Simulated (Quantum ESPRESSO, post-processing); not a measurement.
# In2Te2, 1 layer, stepped through the share of short-range exact exchange, part 3 of 3

Wanted: a table for In2Te2, 1 layer against the share of short-range exact exchange, and what can be fitted to it.

Quantum ESPRESSO 7.5; plane-wave DFT, PBE, SG15 norm-conserving pseudopotentials.

So far. Step 2 (Relaxing cell and ions of the reference):  The last row is no step: it is a fresh SCF in the final cell with a new plane-wave basis, +0 meV from the row before.

### 7. SCF with pw.x, 0.4

Level of this step: plane-wave DFT, screened hybrid with 0.4 exact exchange, SG15 norm-conserving pseudopotentials (Quantum ESPRESSO 7.5). input_dft overrides the functional of the files.

The input, m6.scf.in:

```
&control
  prefix = 'm6.scf'
  outdir = './out'
  pseudo_dir = './pseudo'
  calculation = 'scf'
  tprnfor = .true.
/
&system
  ibrav = 0
  nat = 4
  ntyp = 2
  ecutwfc = 60
  ecutrho = 240
  occupations = 'fixed'
  nbnd = 32
  input_dft = 'hse'
  exx_fraction = 0.4
  nqx1 = 3
  nqx2 = 3
  nqx3 = 1
  ecutfock = 60
/
&electrons
  conv_thr = 1e-08
  mixing_beta = 0.6
  electron_maxstep = 120
/
ATOMIC_SPECIES
  Te  127.6000  Te_ONCV_PBE-1.2.upf
  In  114.8180  In_ONCV_PBE-1.2.upf
CELL_PARAMETERS angstrom
  4.38007110000000 0.00000000000000 0.00000000000000
  -2.19003555000000 3.79325284300000 0.00000000000000
  0.00000000000000 0.00000000000000 20.29933350300000
ATOMIC_POSITIONS crystal
  Te  0.333333333300 0.666666666700 0.362190053500
  In  0.000000000000 0.000000000000 0.430521995400
  In  0.000000000000 0.000000000000 0.569478004600
  Te  0.333333333300 0.666666666700 0.637809946500
K_POINTS automatic
  9 9 1 0 0 0
```

Command:

```sh
OMP_NUM_THREADS=1 mpirun -n 8 pw.x -nk 4 -in m6.scf.in > m6.scf.out
```

Output:

```text
[banner, memory and clock lines left out]
Program PWSCF v.7.5 starts
[...]
Message from routine setup:
[...]
number of electrons       =        58.00
     number of Kohn-Sham states=           32
     kinetic-energy cutoff     =      60.0000  Ry
     charge density cutoff     =     240.0000  Ry
[...]
number of k points=    12
[...]
Dense  grid:   142899 G-vectors     FFT dimensions: (  45,  45, 192)
[...]
negative rho (up, down):  4.344E-04 0.000E+00
     Starting wfcs are random
[...]
negative rho (up, down):  2.083E-05 0.000E+00
[...]
estimated scf accuracy    <       0.07510209 Ry
[...]
negative rho (up, down):  1.084E-05 0.000E+00
[...]
estimated scf accuracy    <       0.04210360 Ry
[...]
negative rho (up, down):  3.961E-06 0.000E+00
[...]
estimated scf accuracy    <       0.02819900 Ry
[...]
negative rho (up, down):  3.340E-07 0.000E+00
[...]
estimated scf accuracy    <       0.00053588 Ry
[...]
estimated scf accuracy    <       0.00010129 Ry
[...]
estimated scf accuracy    <       0.00000193 Ry
[...]
estimated scf accuracy    <       0.00000096 Ry
[...]
estimated scf accuracy    <       0.00000003 Ry
[...]
highest occupied, lowest unoccupied level (ev):    -0.0204    1.3286
!    total energy              =    -558.83362068 Ry
     estimated scf accuracy    <          6.7E-10 Ry
     convergence has been achieved in   9 iterations
[...]
estimated scf accuracy    <       0.02589060 Ry
[...]
estimated scf accuracy    <       0.02313465 Ry
[...]
estimated scf accuracy    <       0.00188854 Ry
[...]
estimated scf accuracy    <       0.00002826 Ry
[...]
estimated scf accuracy    <       0.00000144 Ry
[...]
estimated scf accuracy    <       0.00000013 Ry
[...]
highest occupied, lowest unoccupied level (ev):    -0.9632    1.3570
!    total energy              =    -554.74917206 Ry
     estimated scf accuracy    <          5.0E-09 Ry
     convergence has been achieved in   7 iterations
[...]
estimated scf accuracy    <       0.00061219 Ry
[...]
estimated scf accuracy    <       0.00032937 Ry
[...]
estimated scf accuracy    <       0.00007121 Ry
[...]
estimated scf accuracy    <       0.00000091 Ry
[...]
estimated scf accuracy    <       0.00000004 Ry
[...]
highest occupied, lowest unoccupied level (ev):    -1.0160    1.4159
!    total energy              =    -554.75558092 Ry
     estimated scf accuracy    <          3.3E-09 Ry
     convergence has been achieved in   6 iterations
[...]
estimated scf accuracy    <       0.00002422 Ry
[...]
estimated scf accuracy    <       0.00000942 Ry
[...]
estimated scf accuracy    <       0.00000327 Ry
[...]
estimated scf accuracy    <       0.00000006 Ry
[...]
highest occupied, lowest unoccupied level (ev):    -1.0251    1.4291
!    total energy              =    -554.75585746 Ry
     estimated scf accuracy    <          2.0E-09 Ry
     convergence has been achieved in   5 iterations
[...]
estimated scf accuracy    <       0.00000124 Ry
[...]
estimated scf accuracy    <       0.00000042 Ry
[...]
estimated scf accuracy    <       0.00000019 Ry
[...]
highest occupied, lowest unoccupied level (ev):    -1.0275    1.4320
!    total energy              =    -554.75587640 Ry
     estimated scf accuracy    <          3.3E-09 Ry
     convergence has been achieved in   4 iterations
[...]
estimated scf accuracy    <       0.00000008 Ry
[...]
estimated scf accuracy    <       0.00000004 Ry
[...]
estimated scf accuracy    <       0.00000001 Ry
[...]
highest occupied, lowest unoccupied level (ev):    -1.0281    1.4327
!    total energy              =    -554.75587807 Ry
     estimated scf accuracy    <          9.7E-11 Ry
     convergence has been achieved in   4 iterations
[...]
highest occupied, lowest unoccupied level (ev):    -1.0285    1.4327
!    total energy              =    -554.75587824 Ry
     estimated scf accuracy    <          4.9E-09 Ry
     convergence has been achieved in   1 iterations
[...]
highest occupied, lowest unoccupied level (ev):    -1.0284    1.4328
!    total energy              =    -554.75587826 Ry
     estimated scf accuracy    <          3.1E-10 Ry
     convergence has been achieved in   1 iterations
[...]
!!   total energy              =    -554.75587826 Ry
[...]
Total force =     0.052552     Total SCF correction =     0.000099
[...]
```

Wall time 4.2 min (8 MPI ranks of Arm Neoverse V2, shared host); peak memory 9.8 GiB.

Read from the output:

* free energy: -7547.8382 eV
* valence top, on the run's zero: -1.028 eV
* conduction bottom, on the run's zero: 1.433 eV
* gap by band count: 2.461 eV

### 8. The series side by side

The series in one table:

```csv
"the share of short-range exact exchange (0.25 is HSE06, 0 is PBE)",gap on the mesh (eV),vacuum level over the valence top (eV)
0,1.349,5.441
0.1,1.597,5.668
0.15,1.729,5.788
0.2,1.866,5.911
0.25,2.009,6.039
0.3,2.156,6.17
0.4,2.461,6.441
```

### 9. Worked from the printed numbers

A line through all members has gap = 1.324 + 2.783 α eV and misses single members by up to 0.025 eV; a gap of 1.85 eV, 0.5 above the first member's, would need α = (1.85 − 1.324)/2.783 = 0.19.

### 10. Outcome

```yaml
gap_at_a_share_of_0p25_hse06: 2.01 eV
gap_on_the_mesh_at_0_and_at_0p4: 1.35, 2.46 eV
vacuum_level_over_the_valence_top_at_0_and_at_0p4: 5.44, 6.44 eV
```

In words: The series holds 7 members; gap at a share of 0.25 (HSE06): 2.01 eV. From 0 to 0.4 the gap on the mesh rises from 1.35 to 2.46 eV. From 0 to 0.4 the vacuum level over the valence top rises from 5.44 to 6.44 eV. The valence top sinks by 2.50 eV and the gap opens by 2.78 eV per unit share, so the valence top carries 90 % of the opening. Gaps are those of the mesh; no spin-orbit coupling; the q mesh was not tested; the geometry stays that of PBE.

[Logs are printed without paths, hosts, clocks, repeated set-up lines and the standing remarks that a program may print on its own settings, such as how far it seeks lower states.]

[Hosts, paths, dates, database ids (printed as entryN), source tags and the programs' standing remarks are cut or masked in the printed files.]

[Maps of the electrostatic potential energy from the unnamed code leave out the sawtooth potential of an applied field or a dipole correction, so their vacuum need not be flat; planar profiles and work functions include it.]
